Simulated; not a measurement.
## CsH (model cell, started as zinc blende): heat capacity C_V against temperature, fitted and tested on a withheld row

System: CsH (model cell, started as zinc blende), 1 Cs and 1 H in the cell, space group F-43m. Cell as run: a = 4.950, b = 4.950, c = 4.950 Å, angles 60.0, 60.0, 60.0°, 2 atoms. From the study “CsH (model cell, started as zinc blende): phonons and vibrational spectra”.

Method: DFT PBE, scalar-relativistic, plane waves, PAW. Settings shared by all rows: cutoff 420 eV, 8×8×8 k-mesh, 4×4×4 q-mesh, fixed occupations. The program's warnings: phonon interpolation lacks quadrupole term. Without the field, the optical modes at Γ form one degenerate level at 455 cm⁻¹. With the macroscopic field of the longitudinal modes the top of the zone-centre spectrum lies at 661 cm⁻¹, against 455 cm⁻¹ without it. Spin-orbit coupling is left out, which can matter for the heavy elements here. The starting cell was built on a prototype and not taken from a measurement, so the phase need not exist. These are harmonic frequencies at zero temperature: anharmonic shifts, linewidths and thermal expansion are left out.

Harmonic thermodynamic functions per atom, from the density of states. Interpolated from a 4×4×4 q mesh.

Computed values, one withheld:

```csv
temperature (K),heat capacity C_V (J/mol-atom/K)
0,0.00
50,11.22
100,12.70
200,17.03
300,20.22
400,21.94
500,22.90
600,23.48
700,?
800,24.09
900,24.26
1000,24.39
```

Q: What heat capacity C_V should the row at temperature = 700 K hold? Fit a suitable law to the other rows.

**Law.** At high temperature the harmonic heat capacity approaches 3R as C_V = 3R (1 − Θ²/20T² + b/T⁴), a parabola in 1/T², with Θ the second-moment Debye temperature. Only rows above 0.85 × 3R are used. In symbols, C_V = c0 + c1 w + c2 w², w = 10⁴/T², with heat capacity C_V in J/mol-atom/K.

**Fit.** Least squares on 6 rows gives c0 = 24.9351, c1 = -56.0718 and c2 = 130.373.

```csv
temperature (K),w,computed,fit,computed − fit
400,0.0625,21.94,21.940,0.000
500,0.04,22.90,22.901,-0.001
600,0.027778,23.48,23.478,0.002
800,0.015625,24.09,24.091,-0.001
900,0.012346,24.26,24.263,-0.003
1000,0.01,24.39,24.387,0.003
```

The intercept, 24.94, stands against 3R = 24.94 J/(mol K). From the linear term, Θ = √(−20 × 10⁴ c1 / c0) = 671 K.

**Prediction.** At temperature = 700 K, w = 0.020408, so the law predicts 23.845 J/mol-atom/K. The computed value is 23.84 J/mol-atom/K, within one unit of its last digit of the prediction. The row lies between fitted rows, so this is an interpolation. The miss is of the size of the rounding of the printed values.

The run (DFPT phonons, PBE, CsH, 2 atoms, k-mesh 8×8×8, cutoff 420 eV, q-mesh 4×4×4) took 6.2 min on 4 threads of Arm Neoverse N1, overloaded host.

[Logs are printed without paths, hosts, clocks, repeated set-up lines and the standing remarks that a program may print on its own settings, such as how far it seeks lower states.]

[Hosts, paths, dates, database ids (printed as entryN), source tags and the programs' standing remarks are cut or masked in the printed files.]
